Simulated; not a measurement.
# HfGe2As4 monolayer in a perpendicular field

Aim: how the HfGe2As4 monolayer screens a field along its normal, and what the field does to its bands. A positive field points along +c.

Method: plane-wave DFT, PBE-D3(BJ), built-in PAW, in the first sound run; inputs show where later runs differ.

This is a report of a sequence of runs, with most program output left out.

## 1. The starting structure

The cell holds 7 atoms: 4 As, 2 Ge and 1 Hf. Its edges and angles: a = 3.730 Å, b = 3.730 Å, c = 50.570 Å, α = 90.0°, β = 90.0°, γ = 120.0°. Vacuum lies along c.

## 2. Relaxation

The starting cell is a guess, so the in-plane lattice and the atoms are relaxed first, with the slab cut off from its images along the normal.

File input.yaml:

```yaml
crystal:
  lattice:
    - [3.73, 0.0, 0.0]
    - [-1.865, 3.2302747561, 0.0]
    - [0.0, 0.0, 50.5703425596]
  atoms:
    - { symbol: As, position: [0.0, 0.0, 0.4033984934] }
    - { symbol: Ge, position: [0.3333333333, 0.6666666667, 0.4204638049] }
    - { symbol: As, position: [0.3333333333, 0.6666666667, 0.4663404963] }
    - { symbol: Hf, position: [0.0, 0.0, 0.5] }
    - { symbol: As, position: [0.3333333333, 0.6666666667, 0.5336595037] }
    - { symbol: Ge, position: [0.3333333333, 0.6666666667, 0.5795361951] }
    - { symbol: As, position: [0.0, 0.0, 0.5966015066] }
  periodic: [true, true, false]
kpoints:
  mp_grid: { grid: [12, 12, 1] }
hamiltonian:
  xc: pbe
  dispersion: d3bj
scf:
  occupations: { method: fermi_dirac, width: 0.05 }
  convergence: { dr2_threshold: 1.0e-09 }
relax:
  f_tol: 0.004
  max_steps: 90
  cell: {}
output:
  write_potential: true
  write_density: true
  volumetric_format: npy
```

On the command line:

```console
$ dft run input.yaml --threads 4 --pin off --max-ram 6144MiB --backend cpu --events-out ev --progress --plain --runs-dir out
```

Elapsed: 1.9 min, on 4 threads of Intel Xeon Platinum 8488C (Sapphire Rapids), shared host; peak memory 1.7 GiB; 7.4 min of CPU time.

Step by step:

```
step  energy less that of the first step (eV)  largest force component (eV/Å)  volume (Å³)
   1                                   0.0000                          2.7918       609.32
   2                                  -1.0461                          0.5779       609.65
   3                                  -1.1590                          0.1018       626.43
   4                                  -1.1707                          0.0532       639.05
   5                                  -1.1712                          0.0072       637.99
   6                                  -1.1712                          0.0020       638.05
  7*                                  -1.1727                          0.0018       638.05
```

Relaxation steps marked * repeat the geometry before them on a plane-wave basis chosen anew for their cell, so energy and pressure can jump there.

Forces are held to the 12 operations that the run works with; a distortion that breaks them can't arise in this run.

```
cell as run  before  after  change
      a (Å)   3.730  3.817  +2.3 %
      b (Å)   3.730  3.817  +2.3 %
```

The atoms that moved most (Å, along periodic axes as changes of fractional coordinates times the final cell, across vacuum about the mean position):

```
atom     dx     dy      dz  length
 As1  0.000  0.000  -0.194   0.194
 As7  0.000  0.000   0.194   0.194
 As3  0.000  0.000   0.172   0.172
 As5  0.000  0.000  -0.172   0.172
 Ge6  0.000  0.000  -0.068   0.068
 Ge2  0.000  0.000   0.068   0.068
```

Final coordinates:

```cif
data_structure
_symmetry_space_group_name_H-M 'P 1'
_symmetry_Int_Tables_number 1
_cell_length_a 3.8169
_cell_length_b 3.8169
_cell_length_c 50.5703
_cell_angle_alpha 90.000
_cell_angle_beta 90.000
_cell_angle_gamma 120.000
_cell_volume 638.05
loop_
_atom_site_label
_atom_site_type_symbol
_atom_site_fract_x
_atom_site_fract_y
_atom_site_fract_z
_atom_site_occupancy
As1 As 0.00000 0.00000 0.39956 1
Ge2 Ge 0.33333 0.66667 0.42181 1
As3 As 0.33333 0.66667 0.46974 1
Hf4 Hf 0.00000 0.00000 0.50000 1
As5 As 0.33333 0.66667 0.53026 1
Ge6 Ge 0.33333 0.66667 0.57819 1
As7 As 0.00000 0.00000 0.60044 1
```

This step gave:

```
energy at zero smearing : -43739.4211 eV
```

The lattice constant a goes from 3.730 to 3.817 Å.

## 3. Atoms held, field 0, start network

A sawtooth potential applies the field, turning back in the middle of the vacuum. With the dipole correction the typed value is the field outside the slab. The induced dipole is small, so the SCF threshold is tight.

The cell differs from the one that the last finished run ended in (c 50.570 → 28.159 Å).

File input.yaml:

```yaml
crystal:
  lattice:
    - [3.8169297711, 0.0, 0.0]
    - [-1.9084648855, 3.3055581462, 0.0]
    - [0.0, 0.0, 28.158875559]
  atoms:
    - { symbol: As, position: [0.0, 0.0, 0.3196150351] }
    - { symbol: Ge, position: [0.3333333333, 0.6666666667, 0.3595841945] }
    - { symbol: As, position: [0.3333333333, 0.6666666667, 0.4456582504] }
    - { symbol: Hf, position: [0.0, 0.0, 0.5] }
    - { symbol: As, position: [0.3333333333, 0.6666666667, 0.5543417496] }
    - { symbol: Ge, position: [0.3333333333, 0.6666666667, 0.6404158055] }
    - { symbol: As, position: [0.0, 0.0, 0.6803849649] }
kpoints:
  mp_grid: { grid: [12, 12, 1] }
  band_path:
    path: [[0, 0, 0], [0.5, 0, 0], [0.33333333, 0.33333333, 0], [0, 0, 0]]
    npoints: 16
hamiltonian:
  xc: pbe
  dispersion: d3bj
scf:
  occupations: { method: fermi_dirac, width: 0.02585 }
  convergence: { dr2_threshold: 1.0e-10 }
efield:
  axis: 3
  dipole_correction: true
  ramp_position: 0.97
  ramp_width: 0.06
  amplitude: 0
output:
  dos: { projected: true, e_range: [-6, 5] }
  bader: true
  write_potential: true
  write_density: true
  volumetric_format: npy
  elf: true
```

It took 34 s on 4 threads; peak memory 1.4 GiB; 2.2 min of CPU time.

Numbers from this step:

| Item | Value |
| --- | --- |
| energy at zero smearing | -43739.4231 eV |
| work function, upper face | 4.982 eV |
| dipole along the normal | -2.97e-6 e·Å |

Running mean over a fixed 2.8 Å (it still follows the layers) of the planar mean; the ramp of the sawtooth is left out. Electron's electrostatic potential energy less the Fermi level against z:

z (Å), electron's electrostatic potential energy less the Fermi level (eV) and a bar from the least value:
```
        4       4.98 ##############################
        5       4.98 ##############################
        6       4.92 ##############################
        7       4.07 ###########################
        8       1.43 ####################
        9      -2.75 ########
       10      -3.48 ######
       11      -2.11 ##########
       12      -0.73 ##############
       13      -4.02 #####
       14      -5.77 
       15      -4.55 ###
       16      -0.96 #############
       17      -1.69 ###########
       18      -3.26 #######
       19      -3.24 #######
       20       0.79 ##################
       21       3.71 ##########################
       22       4.89 ##############################
       23       4.98 ##############################
       24       4.98 ##############################
       25       4.98 ##############################
```

The density of states has structure finer than the step of the table below, so its rows give means over 0.2 eV, whole bins alone (the curve runs from -6 to 1.99 eV). Peaks (eV: height): -4.21: 9.03, -3.60: 10.4, -2.86: 9.34, -1.81: 12.8, -1.48: 9.59, -0.98: 9.52, -0.82: 11.2.

Table of density of states by energy, zero at the Fermi level; means over each step:

```
energy (eV)  density of states (states/eV a cell)
       -5.8                                 0.649
       -5.6                                  1.02
       -5.4                                 0.122
       -5.2                                     0
       -5.0                                     0
       -4.8                                     0
       -4.6                                     0
       -4.4                                  1.73
       -4.2                                  6.89
       -4.0                                  3.47
       -3.8                                  3.60
       -3.6                                  5.42
       -3.4                                  3.81
       -3.2                                  2.63
       -3.0                                  3.54
       -2.8                                  3.96
       -2.6                                  4.51
       -2.4                                  4.65
       -2.2                                  5.01
       -2.0                                  6.14
       -1.8                                  8.04
       -1.6                                  4.26
       -1.4                                  5.50
       -1.2                                  4.77
       -1.0                                  6.91
       -0.8                                  8.75
       -0.6                                  3.47
       -0.4                                  1.53
       -0.2                                 0.826
        0.0                                 0.834
        0.2                                  1.13
        0.4                                  1.71
        0.6                                  3.20
        0.8                                  2.25
        1.0                                  1.23
        1.2                                 0.442
        1.4                                  1.70
        1.6                                  4.90
        1.8                                  2.75
```

Projected DOS per atom over height of the atomic layer and energy from the Fermi level. Layers: As Ge As Hf As Ge As from below.

Values in states/eV, 22 rows by 7 columns, each cell a mean:
```
0.53 0.48 0.16 0.51 0.16 0.48 0.53
0.45 0.37 0.19 0.76 0.19 0.37 0.45
0.09 0.07 0.04 0.40 0.04 0.07 0.09
0.20 0.18 0.09 1.59 0.09 0.18 0.20
0.11 0.11 0.08 0.98 0.08 0.11 0.11
0.06 0.03 0.13 0.40 0.13 0.03 0.06
0.07 0.02 0.42 0.35 0.42 0.02 0.07
0.81 0.16 1.72 1.12 1.72 0.16 0.81
0.85 0.26 1.29 1.20 1.29 0.26 0.85
0.89 0.39 0.73 0.65 0.73 0.39 0.89
1.54 0.64 0.86 0.67 0.86 0.64 1.54
0.89 0.55 0.88 0.58 0.88 0.55 0.89
0.75 0.64 0.52 0.52 0.52 0.64 0.75
0.63 0.53 0.49 0.49 0.49 0.53 0.63
0.47 0.41 0.44 0.42 0.44 0.41 0.47
0.58 0.59 0.73 0.61 0.73 0.59 0.58
0.48 0.58 0.93 0.61 0.93 0.58 0.48
0.41 0.50 0.52 0.34 0.52 0.50 0.41
0.00 0.00 0.00 0.00 0.00 0.00 0.00
0.00 0.00 0.00 0.00 0.00 0.00 0.00
0.09 0.09 0.06 0.01 0.06 0.09 0.09
0.12 0.12 0.06 0.02 0.06 0.12 0.12
```
Columns: height of the atomic layer (Å) from 9 to 19.2 (not evenly spaced); rows upwards: energy from the Fermi level (eV) from -5.96 to 1.96.

Electronic bands along the path, in eV, zero at the Fermi level:

```
  point  band 54  band 55  band 56  band 57  band 58  band 59  band 60  band 61
      Γ    -0.60    -0.60     0.09     0.09     0.64     1.14     1.74     3.12
halfway    -1.31    -0.89    -0.79    -0.69     0.57     1.73     1.78     2.78
      M    -1.78    -1.43    -1.25    -0.30    -0.05     1.32     1.40     2.30
halfway    -1.84    -1.74    -1.36    -0.83     0.62     1.73     2.44     2.98
      K    -2.53    -2.23    -1.47    -0.62     1.38     1.45     2.31     2.62
halfway    -1.55    -0.98    -0.97    -0.79     0.65     2.23     2.98     3.03
      Γ    -0.60    -0.60     0.09     0.09     0.64     1.14     1.74     3.12
```

Valence density in the ca plane at fractional y = 0.667, with atoms of Ge and As within 0.2 Å of it. It is the smooth field of the valence electrons, not physical close to the nuclei.

Ten steps, logarithmic in the rise over the least value, from '0' (0 e/Å³) to '9' (38 e/Å³), each cell a mean:
```
00000000001110000000000111000000000001110000
00000000011110000000000111000000000001110000
00000000001110000000000011000000000001110000
00000000000111100001111100111110000111100000
00000000000122211112321101123321112221100000
00000000000147731126762101147742125762100000
00000000000269942137973101258852127983100000
00000000000146631125752101146641124652100000
00000000000112211112221101122211111221100000
00000000000111100001111100111100000111100000
```
Columns run along c (16.0 Å, from fractional 0.19 to 0.76 of the cell), rows up along a (3.8 Å). Atoms in or near the plane, at fractional coordinates: Ge at (0.36, 0.33), As at (0.45, 0.33), As at (0.55, 0.33), Ge at (0.64, 0.33).

ELF in the ca plane at fractional y = 0.667, with atoms of Ge and As within 0.2 Å of it. It is the smooth field of the valence electrons, not physical close to the nuclei.

Ten even steps from '0' (0.00) to '9' (0.75), each cell a mean:
```
00001357887776421124553111245531013567778864
00001368987665310001221111122210002456778975
00001257877776421135663111256642113577778764
00000123556776544468998412699975445678765431
00000001135654456788899634898888754445642100
00000000013420147975357634763368852014421000
00000000013410037973236534652258951103421000
00000000024431147985458634774478852124431000
00000001235665456788899634899887654456643210
00000134566787643468997312599975345678766532
```
Columns run along c (16.0 Å, from fractional 0.19 to 0.76 of the cell), rows up along a (3.8 Å). Atoms in or near the plane, at fractional coordinates: Ge at (0.36, 0.33), As at (0.45, 0.33), As at (0.55, 0.33), Ge at (0.64, 0.33).

Electrostatic potential energy in the ca plane at fractional y = 0.667, with atoms of Ge and As within 0.2 Å of it. With pseudopotentials it is smooth inside the atoms' cores, unlike the true potential.

Ten even steps from '0' (-32 eV) to '9' (7 eV), each cell a mean:
```
99999999987788999999998766789999999988788999
99999999987789999999998666789999999988778999
99999999988888999999998767789999999988888999
99999999998877789988788888887789988778889999
99999999998742258864446888754457873236899999
99999999998500016747974788559955740002789999
99999999998400005649994788579965720001689999
99999999998510026746874788658856740003799999
99999999998753368875457888754468874346899999
99999999998887889998888877888889988788889999
```
Columns run along c (16.0 Å, from fractional 0.19 to 0.76 of the cell; values clipped at the 3rd and 97th percentile), rows up along a (3.8 Å). Atoms in or near the plane, at fractional coordinates: Ge at (0.36, 0.33), As at (0.45, 0.33), As at (0.55, 0.33), Ge at (0.64, 0.33).

The work function of the upper face is 4.98 eV.

## 4. Atoms held, field 0.05 V/Å

Edit input.yaml of step 3 so:

```diff
@@ -29,6 +29,4 @@
   ramp_width: 0.06
-  amplitude: 0
+  amplitude: 0.05
 output:
-  dos: { projected: true, e_range: [-6, 5] }
-  bader: true
   write_potential: true
@@ -36,2 +34 @@
   volumetric_format: npy
-  elf: true
```

The job ended after 22 s (4 threads; peak memory 1.2 GiB; 86 s of CPU time).

The dipole is 0.0430 e·Å.

## 5. Single point, field -0.05 V/Å

Edit input.yaml of step 4 so:

```diff
@@ -29,3 +29,3 @@
   ramp_width: 0.06
-  amplitude: 0.05
+  amplitude: -0.05
 output:
```

Elapsed: 23 s, on 4 threads; peak memory 1.3 GiB; 88 s of CPU time.

The dipole is -0.0430 e·Å.

## 6. Single point, field 0.1 V/Å

Edit input.yaml of step 5 so:

```diff
@@ -27,5 +27,5 @@
   dipole_correction: true
-  ramp_position: 0.97
-  ramp_width: 0.06
-  amplitude: -0.05
+  ramp_position: 0.9606
+  ramp_width: 0.0788
+  amplitude: 0.1
 output:
```

It took 25 s on 4 threads; peak memory 1.3 GiB.

The dipole is 0.0860 e·Å.

## 7. Atoms held, field 0.2 V/Å

Edit input.yaml of step 6 so:

```diff
@@ -29,3 +29,3 @@
   ramp_width: 0.0788
-  amplitude: 0.1
+  amplitude: 0.2
 output:
```

It took 23 s on 4 threads; peak memory 1.2 GiB; 89 s of CPU time.

The dipole is 0.172 e·Å.

## 8. Atoms held, field 0.3 V/Å

Edit input.yaml of step 7 so:

```diff
@@ -27,6 +27,8 @@
   dipole_correction: true
-  ramp_position: 0.9606
-  ramp_width: 0.0788
-  amplitude: 0.2
+  ramp_position: 0.958
+  ramp_width: 0.0839
+  amplitude: 0.3
 output:
+  dos: { projected: true, e_range: [-6, 5] }
+  bader: true
   write_potential: true
@@ -34 +36,2 @@
   volumetric_format: npy
+  elf: true
```

Elapsed: 40 s, on 4 threads; peak memory 1.4 GiB; 2.6 min of CPU time.

The dipole is 0.258 e·Å.

## 9. Response, atoms held

This step: plane-wave DFT, PBE-D3(BJ), built-in PAW; response to a field along the normal, atoms held.

The dipoles give the slope, and the difference of two potentials shows where the field is screened.

This step gave:

```
equivalent conductor thickness p/(ε₀AE) : 12.33 Å
distance between the outer atoms        : 10.16 Å
```

The dipole of the cell by applied field:

```
applied field (V/Å)  dipole of the cell (e·Å)
             -0.050                   -0.0430
              0.000                   -3.0e-6
              0.050                    0.0430
              0.100                    0.0860
              0.200                     0.172
              0.300                     0.258
```

Local field over the applied field, running mean. From the potentials at -0.05 and 0.05 V/Å; running mean over 2.5 Å. The local field over applied field by z:

z (Å), local field over applied field and a bar:
```
      4.5      0.998 ##############################
      5.0      0.993 ##############################
      5.5      0.981 #############################
      6.0      0.952 #############################
      6.5      0.885 ###########################
      7.0      0.763 #######################
      7.5      0.598 ##################
      8.0      0.419 ############
      8.5      0.247 #######
      9.0      0.114 ###
      9.5      0.054 #
     10.0      0.042 #
     10.5      0.043 #
     11.0      0.054 #
     11.5      0.059 #
     12.0      0.038 #
     12.5      0.023 
     13.0      0.028 
     13.5      0.027 
     14.0      0.019 
     14.5      0.024 
     15.0      0.030 
     15.5      0.024 
     16.0      0.030 
     16.5      0.054 #
     17.0      0.058 #
     17.5      0.045 #
     18.0      0.041 #
     18.5      0.048 #
     19.0      0.087 ##
     19.5      0.198 #####
     20.0      0.363 ###########
     20.5      0.541 ################
     21.0      0.713 #####################
     21.5      0.853 ##########################
     22.0      0.936 ############################
     22.5      0.975 #############################
     23.0      0.991 ##############################
     23.5      0.997 ##############################
     24.0      0.999 ##############################
```

The induced electron density oscillates, so the rows of the table below give means over windows of 1 Å about each position, cut where the curve ends. Its maxima inside the range that stand out by 2 % of the span (Å: e/Å³ per V/Å): 7.9: 0.00348, 11.1: 6.3e-4, 12.5: 6.9e-4, 14.7: 0.00109, 16.3: 2.1e-4, 17.9: 0.00131. Its minima: 10.3: -0.00131, 11.9: -2.1e-4, 13.5: -0.00109, 15.7: -6.9e-4, 17.0: -6.3e-4, 20.2: -0.00348.

Electrons, planar mean, per unit field. The induced electron density by z; means over each step:

z (Å), induced electron density (e/Å³ per V/Å) and a bar from the least value:
```
        5    0.00004 ##############
        6    0.00027 ################
        7    0.00151 ######################
        8    0.00292 ##############################
        9    0.00085 ###################
       10   -0.00054 ###########
       11    0.00021 ###############
       12    0.00016 ###############
       13    0.00002 ##############
       14   -0.00017 #############
       15    0.00025 ################
       16   -0.00025 #############
       17   -0.00033 #############
       18    0.00071 ##################
       19   -0.00071 ##########
       20   -0.00265 
       21   -0.00187 ####
       22   -0.00037 ############
       23   -0.00005 ##############
       24   -0.00001 ##############
```

By hand: between -0.05 and 0.05 V/Å the dipole changes by 0.08596 e·Å, a slope of 0.8596 e·Å²/V. A perfect conductor of thickness t has p = ε₀AEt, so t = 180.95 × 0.8596 / 12.617 = 12.33 Å (e/ε₀ = 180.95 V·Å, A in Å²).

The induced dipole is that of a conductor 12.33 Å thick.

(Part 1 of 2 ends here.)

[Logs are printed without paths, hosts, clocks, repeated set-up lines and the standing remarks that a program may print on its own settings, such as how far it seeks lower states.]

[Hosts, paths, dates, database ids (printed as entryN), source tags and the programs' standing remarks are cut or masked in the printed files.]

[Maps of the electrostatic potential energy from the program leave out the sawtooth potential of an applied field or a dipole correction, so their vacuum need not be flat; planar profiles and work functions include it.]

[The density of states shown here was stored with 400 of the rows of the run's finer table, so its peaks can read low, often by over a quarter, or be missed, and its means over a window can be off by a tenth or more.]
